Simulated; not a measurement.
# Al(111) / 4.5 Å / 7 layers Ti(0001) / 4.5 Å / Al(111): current against voltage

Wanted: I(V), the biased transmission and the potential profile of Al(111) / 4.5 Å / 7 layers Ti(0001) / 4.5 Å / Al(111).

Main program and level: unnamed code; plane-wave DFT, PBE, PAW files; density and current solved under bias between two reservoirs (Landauer), atoms on ideal sites.

### Step 1. The structure

The cell holds 29 atoms: 22 Al and 7 Ti. Its edges and angles: a = 2.862 Å, b = 2.862 Å, c = 84.674 Å, α = 90.0°, β = 90.0°, γ = 120.0°. It derives from Al and Ti. Regions: left lead, 11 atoms (11 Al); right lead, 11 atoms (11 Al); film, 7 atoms (7 Ti). Vacuum lies along c.

### Step 2. With a voltage probe of 50 meV

The density is solved on a 8×8 mesh with one point along the slab's normal, since vacuum closes the cell; the transmission takes a finer 14×14 mesh, because tunnelling weighs small parts of the zone. The current is taken at 300 K, and the energy step of 0.036 eV resolves that Fermi function; the density is filled with the wider smearing of 0.1 eV, which the coarser mesh needs. The outer part of each lead acts as a reservoir. The middle film gets a voltage probe: a level width of 0.05 eV and a Fermi level of its own, at which no net current enters it.

The input, input.yaml:

```yaml
crystal:
  lattice:
    - [2.862347037, 0.0, 0.0]
    - [-1.4311735185, 2.4788652485, 0.0]
    - [0.0, 0.0, 84.674103807]
  atoms:
    - { symbol: Al, position: [0.0, 0.0, 0.0826699036] }
    - { symbol: Al, position: [0.3333333333, 0.6666666667, 0.1102709819] }
    - { symbol: Al, position: [0.6666666667, 0.3333333333, 0.1378720602] }
    - { symbol: Al, position: [0.0, 0.0, 0.1654731385] }
    - { symbol: Al, position: [0.3333333333, 0.6666666667, 0.1930742168] }
    - { symbol: Al, position: [0.6666666667, 0.3333333333, 0.2206752951] }
    - { symbol: Al, position: [0.0, 0.0, 0.2482763734] }
    - { symbol: Al, position: [0.3333333333, 0.6666666667, 0.2758774517] }
    - { symbol: Al, position: [0.6666666667, 0.3333333333, 0.30347853] }
    - { symbol: Al, position: [0.0, 0.0, 0.3310796083] }
    - { symbol: Al, position: [0.3333333333, 0.6666666667, 0.3586806866] }
    - { symbol: Ti, position: [0.6666666667, 0.3333333333, 0.4118256246] }
    - { symbol: Ti, position: [0.3333333333, 0.6666666667, 0.4412170831] }
    - { symbol: Ti, position: [0.6666666667, 0.3333333333, 0.4706085415] }
    - { symbol: Ti, position: [0.3333333333, 0.6666666667, 0.5] }
    - { symbol: Ti, position: [0.6666666667, 0.3333333333, 0.5293914585] }
    - { symbol: Ti, position: [0.3333333333, 0.6666666667, 0.5587829169] }
    - { symbol: Ti, position: [0.6666666667, 0.3333333333, 0.5881743754] }
    - { symbol: Al, position: [0.0, 0.0, 0.6413193134] }
    - { symbol: Al, position: [0.3333333333, 0.6666666667, 0.6689203917] }
    - { symbol: Al, position: [0.6666666667, 0.3333333333, 0.69652147] }
    - { symbol: Al, position: [0.0, 0.0, 0.7241225483] }
    - { symbol: Al, position: [0.3333333333, 0.6666666667, 0.7517236266] }
    - { symbol: Al, position: [0.6666666667, 0.3333333333, 0.7793247049] }
    - { symbol: Al, position: [0.0, 0.0, 0.8069257832] }
    - { symbol: Al, position: [0.3333333333, 0.6666666667, 0.8345268615] }
    - { symbol: Al, position: [0.6666666667, 0.3333333333, 0.8621279398] }
    - { symbol: Al, position: [0.0, 0.0, 0.8897290181] }
    - { symbol: Al, position: [0.3333333333, 0.6666666667, 0.9173300964] }
kpoints:
  mp_grid: { grid: [8, 8, 1] }
hamiltonian:
  xc: pbe
scf:
  occupations: { method: fermi_dirac, width: 0.1 }
  max_iter: 80
output:
  current_voltage:
    leads: [[4, 5], [22, 23]]
    bias: [0.5]
    kmesh: [14, 14]
    de: 0.036
    electrode_ends: [10, 18]
    voltage_probe: { sites: [11, 17], broadening: 0.05 }
  write_potential: true
  write_density: true
  volumetric_format: npy
```

Started as:

```bash
$ dft run input.yaml --threads 4 --pin off --max-ram 15360MiB --backend cpu --events-out ev --progress --plain --runs-dir out
```

Numbers of over 12 decimals in the logs are rounded to 6 here.

The log of the run:

```text
Engine: dft, aarch64-unknown-linux-gnu
Pseudopotentials: kind: paw
Pseudopotential: Al, paw, valence charge 3, recommended cutoff 420 eV (normal), Al.paw
Pseudopotential: Ti, paw, valence charge 12, recommended cutoff 420 eV (normal), Ti.paw
Functional definition: PBE
  parameter kappa = 0.804
  parameter beta = 0.066725
  exchange = pbe_x(kappa = kappa, mu = beta*pi^2/3)
  correlation = pbe_c(beta = beta)
Crystal: 29 atoms, lattice volume = 600.794 Å³
Basis set: ecut = 420 eV, 11767 PW (Γ)
Bands: 104, of which v1, the nominal top of the filled ones, is band 75 counted from 1 (74 counted from 0)
Symmetry: 6 space group operations
Space group: P3m1 (ITA 156), of the structure as read, at distance tolerance 8.4e-5 Å
k-points: 10 of 64 (time reversal used)
Non-local potential: Al, projectors of the file, l = 0: 2, l = 1: 2, l = 2: 1
Non-local potential: Ti, projectors of the file, l = 0: 3, l = 1: 2, l = 2: 3, l = 3: 1
PAW form: soft (Blöchl's): semilocal exchange-correlation on the pseudo side does not see the compensation charge
PAW one-centre angular grid: Al, 110 points (default); XC on 64 Gauss nodes
PAW one-centre angular grid: Ti, 590 points (default); XC on 64 Gauss nodes
Initial density: superposition of atomic densities (neutral atoms: chi_scale 0, normalization atom), corrected by the library's trained network
Initial wavefunctions: pseudopotential atomic-orbital guess
Functional: x = pbe(κ = 0.804, μ = 0.219515), c = pbe(β = 0.066725)
SCF iter   1: F=—  HF=-29319.759098 eV  |F-HF|=—  |Δ(HF+E_count)|=         —  Δρ=7.91e-3  dr2=8.88e1  ethr=1.77e-3  ⟨swp⟩=10.5  Hψ=5559  notcnv=0
preconditioner: auto → LDOS  [metal: Δε(μ)=0.010 eV  Ē_g=4.779 eV  σ=0.100 eV  W_gap=0.03  n_scr=58 (ndim 8)  ℏωp=14.7 eV  f_vac=0.119  D(μ)=23.46/eV (n_scr^D=196)  β→1.0]
SCF iter   2: F=—  HF=-29319.640321 eV  |F-HF|=—  |Δ(HF+E_count)|=   1.19e-1  Δρ=1.31e-3  dr2=2.02e-1  ethr=1.77e-3  ⟨swp⟩=1.3  Hψ=1203  notcnv=0  defer=1
SCF iter   3: F=—  HF=-29319.638913 eV  |F-HF|=—  |Δ(HF+E_count)|=   1.41e-3  Δρ=5.82e-4  dr2=7.99e-3  ethr=1.35e-4  ⟨swp⟩=1.5  Hψ=1113  notcnv=0  defer=3
SCF iter   4: F=—  HF=-29319.638456 eV  |F-HF|=—  |Δ(HF+E_count)|=   4.57e-4  Δρ=9.89e-5  dr2=4.78e-4  ethr=5.33e-6  ⟨swp⟩=2.1  Hψ=1440  notcnv=0  defer=3
SCF iter   5: F=—  HF=-29319.638478 eV  |F-HF|=—  |Δ(HF+E_count)|=   2.20e-5  Δρ=4.59e-5  dr2=2.63e-4  ethr=3.19e-7  ⟨swp⟩=2.5  Hψ=1551  notcnv=0  defer=3
SCF iter   6: F=—  HF=-29319.638483 eV  |F-HF|=—  |Δ(HF+E_count)|=   5.28e-6  Δρ=1.56e-5  dr2=3.56e-6  ethr=1.76e-7  ⟨swp⟩=1.1  Hψ=1038  notcnv=0  defer=3
SCF iter   7: F=—  HF=-29319.638681 eV  |F-HF|=—  |Δ(HF+E_count)|=   1.98e-4  Δρ=4.92e-6  dr2=6.27e-7  ethr=2.37e-9  ⟨swp⟩=2.8  Hψ=1845  notcnv=0  defer=3
SCF iter   8: F=—  HF=-29319.638681 eV  |F-HF|=—  |Δ(HF+E_count)|=   6.37e-8  Δρ=3.11e-6  dr2=1.46e-7  ethr=4.18e-10  ⟨swp⟩=2.2  Hψ=1447  notcnv=0  defer=3
SCF iter   9: F=-29319.638681 eV  HF=-29319.638681 eV  |F-HF|=3.23e-8  |Δ(HF+E_count)|=   6.11e-9  Δρ=7.58e-7  dr2=3.50e-8  ethr=6.67e-11  ⟨swp⟩=12.8  Hψ=2823  notcnv=0
SCF 1 converged in 9 iterations: F = -29319.638681 eV  dr2 = 3.50e-8
  greatest PAW one-centre occupation: 0.999 electrons in one spin orbital (limit 2), on the Ti atom at site 16 (counted from 0), in its partial waves of l = 0
bias +0 V, iteration  1: dr2 3.44e-1 eV, mean Fermi level 6.7211 eV
bias +0 V, iteration  2: dr2 1.54e-3 eV, mean Fermi level 6.7233 eV
bias +0 V, iteration  3: dr2 1.26e-4 eV, mean Fermi level 6.7239 eV
bias +0 V, iteration  4: dr2 4.03e-5 eV, mean Fermi level 6.7239 eV
bias +0 V, iteration  5: dr2 7.19e-6 eV, mean Fermi level 6.7239 eV
bias +0 V, iteration  6: dr2 9.19e-8 eV, mean Fermi level 6.7239 eV
transmission: 126 of 1248 steps passed
transmission: 254 of 1248 steps passed
[...]
transmission: 1248 of 1248 steps passed
bias +0.5 V, iteration  1: dr2 1.92e2 eV, mean Fermi level 6.7304 eV
bias +0.5 V, iteration  2: dr2 6.05e0 eV, mean Fermi level 6.7337 eV
bias +0.5 V, iteration  3: dr2 4.59e-2 eV, mean Fermi level 6.7252 eV
bias +0.5 V, iteration  4: dr2 1.30e-3 eV, mean Fermi level 6.7267 eV
bias +0.5 V, iteration  5: dr2 1.38e-4 eV, mean Fermi level 6.7263 eV
bias +0.5 V, iteration  6: dr2 4.49e-4 eV, mean Fermi level 6.7261 eV
bias +0.5 V, iteration  7: dr2 1.14e-5 eV, mean Fermi level 6.7263 eV
bias +0.5 V, iteration  8: dr2 4.29e-7 eV, mean Fermi level 6.7263 eV
bias +0.5 V, iteration  9: dr2 2.59e-8 eV, mean Fermi level 6.7263 eV
transmission: 126 of 1248 steps passed
transmission: 254 of 1248 steps passed
[...]
transmission: 1248 of 1248 steps passed
bias +0.5 V, iteration  1: dr2 3.09e-1 eV, mean Fermi level 6.7189 eV
bias +0.5 V, iteration  2: dr2 2.12e-2 eV, mean Fermi level 6.7218 eV
bias +0.5 V, iteration  3: dr2 5.14e-4 eV, mean Fermi level 6.7225 eV
bias +0.5 V, iteration  4: dr2 1.56e-5 eV, mean Fermi level 6.7227 eV
bias +0.5 V, iteration  5: dr2 7.36e-7 eV, mean Fermi level 6.7227 eV
bias +0.5 V, iteration  6: dr2 1.69e-6 eV, mean Fermi level 6.7227 eV
bias +0.5 V, iteration  7: dr2 2.23e-8 eV, mean Fermi level 6.7227 eV
transmission: 126 of 1248 steps passed
transmission: 254 of 1248 steps passed
[...]
transmission: 1248 of 1248 steps passed
bias +0.5 V, iteration  1: dr2 6.19e-2 eV, mean Fermi level 6.7260 eV
bias +0.5 V, iteration  2: dr2 2.70e-3 eV, mean Fermi level 6.7246 eV
bias +0.5 V, iteration  3: dr2 5.41e-5 eV, mean Fermi level 6.7244 eV
bias +0.5 V, iteration  4: dr2 1.01e-6 eV, mean Fermi level 6.7243 eV
bias +0.5 V, iteration  5: dr2 7.67e-8 eV, mean Fermi level 6.7243 eV
transmission: 126 of 1248 steps passed
transmission: 254 of 1248 steps passed
[...]
transmission: 1248 of 1248 steps passed
WARN: The output density's exchange-correlation potential varies sharply where the density is thin. Do not read a vacuum level from v_tot or v_xc, or from such a field of the output density. On a cell that repeats whose density bears no net charge and no dipole along the vacuum's axis use v_es (v_loc + v_h of the components); under efield.dipole_correction with no amplitude use v_es + v_field, which holds any externa [...]
SCF converged after 9 iterations
Free energy (F): -29319.638681 eV
Harris-Foulkes:  -29319.638681 eV  (|F-HF|=3.23e-8)
Internal energy: -29318.954467 eV  (E = F + TS)
E sigma→0 (E₀):  -29319.296574 eV
Entropy (-TS):   -0.684214 eV (-23.594 meV/atom)
Fermi energy:    6.714279 eV
--- Per-component energies (eV) ---
  E_band       = -1492.345814
  E_kinetic    = 2394.113278
  E_local      = -566822.007433  (includes V_loc(G=0)·N_el)
  E_nonlocal   = 286.564912
  E_hartree    = 282702.950627
  E_xc         = -1548.018105
  E_vxc        = -1479.381144  (∫ρ·V_xc dr)
  E_paw        = -17614.645225  (= ΣΔE_a)
  E_vpaw       = -1277.370839  (= ΣTr[D̂ρ^β])
  E_aug_tail   = 0.000786  (compensation charges beyond the density's cutoff)
  E_ewald      = 271282.086693
  E_smearing   = -0.684214  (= −TS)
  E_closure    = 0.000000  (closes the sum)
  Σ components = -29319.638681   (vs F -29319.638681, Δ=0.00e0)
--- Band table (eV; the first three rows and the last of 10) ---
  k-point 0: bands = [... 71 lower, 6.9749, 7.0460, 7.6038, 7.6038, 7.6129, 7.6129, 7.6362, 7.6362, ... 25 higher]
  k-point 1: bands = [... 71 lower, 7.0912, 7.0934, 7.2876, 7.3494, 7.3914, 7.5044, 7.5388, 7.6747, ... 25 higher]
  k-point 2: bands = [... 71 lower, 6.9278, 7.0375, 7.1565, 7.1657, 7.3735, 7.6018, 7.6852, 7.7221, ... 25 higher]
  k-point 9: bands = [... 71 lower, 5.8964, 5.8966, 5.9362, 5.9588, 6.0912, 6.0921, 6.1837, 6.1840, ... 25 higher]
--- Current–voltage curve ---
  leads      : [4, 5] from 7.00 to 30.37 and [22, 23] from 54.30 to 77.67 Å, reservoirs outside 21.87 and 62.80
  electrodes : end at 30.37 and 54.30 Å
  density    : 169 bands, filled at a thermal energy of 1.000e-1 eV; current at 300 K
  bias (V)   current (A)   every other point   every other energy   edges, levels   drop (V)   electrons moved   misfit (meV)   iterations
        +0      0.0000e0            0.0000e0             0.0000e0        0.0000e0     +0.000            0.00e0           13.2   6
      +0.5     8.3841e-6           8.6174e-6            8.3980e-6       1.5314e-8     +0.444           1.87e-3           15.6   21
  At 0 V the conductance is 1.7146e-5 S, 2.4165e14 S/m².
```

Elapsed: 6.1 min, on 4 threads of Arm Neoverse V1, shared host; peak memory 2.6 GiB.

The column dr2 measures how far the density is from self-consistency, as an energy; F and HF (Harris–Foulkes) agree once it is small.

Numbers from this step:

| Property | Result |
| --- | --- |
| free energy | -29319.6387 eV |
| energy at zero smearing | -29319.2966 eV |
| Fermi energy | 6.714 eV |
| conductance at 0 V | 2.42e14 S/m² |
| conductance at 0 V per cell | 0.2213 G₀ |
| current at 0.5 V | 8.38e-6 A |
| voltage drop at 0.5 V | 0.4436 V |
| cell area | 7.095 Å² |
| I/V at the lowest positive bias, per cell | 0.2164 G₀ |

Cell area 7.095 Å². Current through one cell, I against bias:

```tsv
bias (V)	current through one cell, I (μA)
0.000	0
0.500	8.38
```

Curves for up to five of the biases; the window between the two Fermi levels is ±V/2. Table of transmission per spin, zone mean by energy, zero at the mean Fermi level; read off at these points:

```tsv
energy (eV)	0 V	0.5 V
-0.540	-	0.0362
-0.504	-	0.0406
-0.468	-	0.0429
-0.432	-	0.0431
-0.396	-	0.0439
-0.360	-	0.0453
-0.324	-	0.0470
-0.288	0.0503	0.0488
-0.252	0.0506	0.0496
-0.216	0.0502	0.0491
-0.180	0.0578	0.0494
-0.144	0.0523	0.0499
-0.108	0.0516	0.0506
-0.072	0.0515	0.0501
-0.036	0.0483	0.0474
0.000	0.0435	0.0434
0.036	0.0419	0.0414
0.072	0.0430	0.0414
0.108	0.0441	0.0415
0.144	0.0429	0.0412
0.180	0.0388	0.0379
0.216	0.0336	0.0320
0.252	0.0290	0.0272
0.288	0.0244	0.0230
0.324	-	0.0197
0.360	-	0.0184
0.396	-	0.0164
0.432	-	0.0146
0.468	-	0.0142
0.504	-	0.0151
0.540	-	0.0163
```

Table of open channels of the leads at 0 V, zone mean by energy, zero at the Fermi level:

```tsv
energy (eV)	channels left	channels right
-0.288	1.20	1.20
-0.252	1.26	1.26
-0.216	1.26	1.26
-0.180	1.26	1.26
-0.144	1.29	1.29
-0.108	1.35	1.35
-0.072	1.35	1.35
-0.036	1.44	1.44
0.000	1.38	1.38
0.036	1.38	1.38
0.072	1.38	1.38
0.108	1.32	1.32
0.144	1.35	1.35
0.180	1.41	1.41
0.216	1.38	1.38
0.252	1.44	1.44
0.288	1.44	1.44
```

The Hartree potential energy less that at 0 V, planar mean, 0.5 V by z:

```tsv
z (Å)	Hartree potential energy less that at 0 V, planar mean, 0.5 V (eV)
0.0	-0.0126
2.5	0.104
5.0	0.216
7.5	0.248
10.0	0.245
12.5	0.241
15.0	0.234
17.5	0.233
20.0	0.228
22.5	0.224
25.0	0.225
27.5	0.222
30.0	0.222
32.5	0.137
35.0	0.0340
37.5	0.0307
40.0	0.0146
42.5	0.00630
45.0	-0.00397
47.5	-0.0236
50.0	-0.0396
52.5	-0.171
55.0	-0.215
57.5	-0.217
60.0	-0.219
62.5	-0.215
65.0	-0.218
67.5	-0.230
70.0	-0.238
72.5	-0.243
75.0	-0.243
77.5	-0.247
80.0	-0.220
82.5	-0.114
```

The biased cycles converged, and the potential of a lead differs from one period to the next by at most 16 meV, within some hundredths of an eV as wanted.

By hand: at 0.5 V the transmission averages 0.0442 per spin between −V/2 and V/2, so I ≈ G0 T V = 7.748×10⁻⁵ S × 0.0442 × 0.5 V = 1.7e-6 A, against 8.4e-6 A from the program's sum. The listed transmission is the coherent part alone; the rest of the current passes by way of the voltage probe.

### Step 3. Coherent transport alone

The probe is taken away, which leaves coherent transport: elastic scattering and the film's resonances stay, the loss of phase and energy in the film goes, and states bound in the film are filled by rule, by the side they lie on.

input.yaml, as its differences from that of step 2:

```diff
@@ -49,3 +49,2 @@
     electrode_ends: [10, 18]
-    voltage_probe: { sites: [11, 17], broadening: 0.05 }
   write_potential: true
```

The log of the run:

```text
[...]
Crystal: 29 atoms, lattice volume = 600.794 Å³
Basis set: ecut = 420 eV, 11767 PW (Γ)
Bands: 104, of which v1, the nominal top of the filled ones, is band 75 counted from 1 (74 counted from 0)
[... 1 set-up line as in the run before ...]
[...]
k-points: 10 of 64 (time reversal used)
[...]
SCF iter   1: F=—  HF=-29319.759098 eV  |F-HF|=—  |Δ(HF+E_count)|=         —  Δρ=7.91e-3  dr2=8.88e1  ethr=1.77e-3  ⟨swp⟩=10.5  Hψ=5559  notcnv=0
[...]
SCF iter   9: F=-29319.638681 eV  HF=-29319.638681 eV  |F-HF|=3.23e-8  |Δ(HF+E_count)|=   6.11e-9  Δρ=7.58e-7  dr2=3.50e-8  ethr=6.67e-11  ⟨swp⟩=12.8  Hψ=2823  notcnv=0
SCF 1 converged in 9 iterations: F = -29319.638681 eV  dr2 = 3.50e-8
[...]
bias +0 V, iteration  1: dr2 3.44e-1 eV, mean Fermi level 6.7211 eV
bias +0 V, iteration  2: dr2 1.54e-3 eV, mean Fermi level 6.7233 eV
bias +0 V, iteration  3: dr2 1.26e-4 eV, mean Fermi level 6.7239 eV
bias +0 V, iteration  4: dr2 4.03e-5 eV, mean Fermi level 6.7239 eV
bias +0 V, iteration  5: dr2 7.19e-6 eV, mean Fermi level 6.7239 eV
bias +0 V, iteration  6: dr2 9.19e-8 eV, mean Fermi level 6.7239 eV
bias +0.5 V, iteration  1: dr2 2.10e2 eV, mean Fermi level 6.7143 eV
bias +0.5 V, iteration  2: dr2 1.49e1 eV, mean Fermi level 6.7315 eV
bias +0.5 V, iteration  3: dr2 4.14e-1 eV, mean Fermi level 6.7211 eV
bias +0.5 V, iteration  4: dr2 5.36e-2 eV, mean Fermi level 6.7232 eV
bias +0.5 V, iteration  5: dr2 2.54e-3 eV, mean Fermi level 6.7236 eV
bias +0.5 V, iteration  6: dr2 3.64e-3 eV, mean Fermi level 6.7215 eV
bias +0.5 V, iteration  7: dr2 1.74e-5 eV, mean Fermi level 6.7225 eV
bias +0.5 V, iteration  8: dr2 2.22e-6 eV, mean Fermi level 6.7226 eV
bias +0.5 V, iteration  9: dr2 2.61e-7 eV, mean Fermi level 6.7226 eV
bias +0.5 V, iteration 10: dr2 1.69e-7 eV, mean Fermi level 6.7226 eV
bias +0.5 V, iteration 11: dr2 2.06e-9 eV, mean Fermi level 6.7226 eV
transmission: 126 of 1248 steps passed
transmission: 254 of 1248 steps passed
[...]
transmission: 1248 of 1248 steps passed
[...]
SCF converged after 9 iterations
Free energy (F): -29319.638681 eV
[...]
Internal energy: -29318.954467 eV  (E = F + TS)
E sigma→0 (E₀):  -29319.296574 eV
Entropy (-TS):   -0.684214 eV (-23.594 meV/atom)
Fermi energy:    6.714279 eV
[...]
--- Band table (eV; the first three rows and the last of 10) ---
  k-point 0: bands = [... 71 lower, 6.9749, 7.0460, 7.6038, 7.6038, 7.6129, 7.6129, 7.6362, 7.6362, ... 25 higher]
  k-point 1: bands = [... 71 lower, 7.0912, 7.0934, 7.2876, 7.3494, 7.3914, 7.5044, 7.5388, 7.6747, ... 25 higher]
  k-point 2: bands = [... 71 lower, 6.9278, 7.0375, 7.1565, 7.1657, 7.3735, 7.6018, 7.6852, 7.7221, ... 25 higher]
  k-point 9: bands = [... 71 lower, 5.8964, 5.8966, 5.9362, 5.9588, 6.0912, 6.0921, 6.1837, 6.1840, ... 25 higher]
--- Current–voltage curve ---
[...]
electrodes : end at 30.37 and 54.30 Å
  density    : 169 bands, filled at a thermal energy of 1.000e-1 eV; current at 300 K
[...]
At 0 V the conductance is 1.3486e-5 S, 1.9007e14 S/m².
  At 0.5 V, more electrons lie in bound states, which couple to no lead and are filled by their side, than have moved since 0 V: before a thin film that holds them the field can be low. See output.current_voltage.electrode_ends.
```

Elapsed: 4.5 min, on 4 threads; peak memory 2.6 GiB; 17 min of CPU time.

Numbers from this step:

| Property | Result |
| --- | --- |
| conductance at 0 V | 1.90e14 S/m² |
| conductance at 0 V per cell | 0.1741 G₀ |
| current at 0.5 V | 5.42e-6 A |
| voltage drop at 0.5 V | 0.4708 V |
| I/V at the lowest positive bias, per cell | 0.1398 G₀ |

Cell area 7.095 Å². Current through one cell, I against bias:

```tsv
bias (V)	current through one cell, I (μA)
0.000	0
0.500	5.42
```

Curves for up to five of the biases; the window between the two Fermi levels is ±V/2. Transmission per spin, zone mean against energy, zero at the mean Fermi level; read off at these points:

```tsv
energy (eV)	0 V	0.5 V
-0.540	-	0.115
-0.504	-	0.226
-0.432	-	0.208
-0.396	-	0.149
-0.324	-	0.154
-0.288	0.183	0.169
-0.216	0.167	0.166
-0.180	0.224	0.159
-0.144	0.201	0.130
-0.108	0.210	0.133
-0.072	0.182	0.133
-0.036	0.225	0.132
0.000	0.146	0.165
0.036	0.166	0.159
0.072	0.187	0.0989
0.108	0.239	0.133
0.144	0.198	0.109
0.180	0.231	0.150
0.216	0.182	0.175
0.288	0.141	0.149
0.324	-	0.0830
0.396	-	0.120
0.432	-	0.168
0.504	-	0.107
0.540	-	0.0719
```

Open channels of the leads at 0 V, zone mean against energy, zero at the Fermi level:

(Unchanged from step 2.)

Hartree potential energy less that at 0 V, planar mean, 0.5 V against z:

z (Å), Hartree potential energy less that at 0 V, planar mean, 0.5 V (eV) and a bar from the least value:
```
        0     -0.014 ##############
        5      0.219 ############################
       10      0.245 ##############################
       15      0.238 ##############################
       20      0.235 #############################
       25      0.234 #############################
       30      0.233 #############################
       35      0.130 #######################
       40      0.040 #################
       45     -0.010 ##############
       50     -0.114 ########
       55     -0.234 #
       60     -0.237 #
       65     -0.233 #
       70     -0.245 
       75     -0.246 
       80     -0.225 #
```

The conductance at 0 V is 1.9e14 S/m², 21 % under the 2.4e14 S/m² of the last finished run.

### Step 4. What came out

```
conductance at 0 V, with the probe       : 2.4e14 S/m²
current density at 0.5 V, with the probe : 1.18e14 A/m²
voltage drop at 0.5 V, with the probe    : 0.444 V
```

With the voltage probe the junction passes 1.2e14 A/m² at 0.5 V and has a conductance of 2.4e14 S/m² at 0 V. With 0.22 G0 per surface cell the junction lies between tunnelling and contact. 88.7 % of the bias falls between the cuts in the two leads at 0.5 V, the rest at the reservoirs. On every other k-point the current with the probe differs by up to 2.8 % (at 0.5 V), a sign, though no proof, that the mesh serves. On every other k-point the current without the probe differs by up to 16 % (at 0.5 V), so the mesh isn't converged. With the voltage probe the current at 0.5 V is 1.55 times that of coherent transport alone; a probe lets electrons enter the film and leave at another wavevector and energy, and it also changes the film's filling under bias. Ti(0001) is compressed by 3.0 % in plane to fit Al(111), at its own atomic volume.

[Logs are printed without paths, hosts, clocks, repeated set-up lines and the standing remarks that a program may print on its own settings, such as how far it seeks lower states.]

[Hosts, paths, dates, database ids (printed as entryN), source tags and the programs' standing remarks are cut or masked in the printed files.]
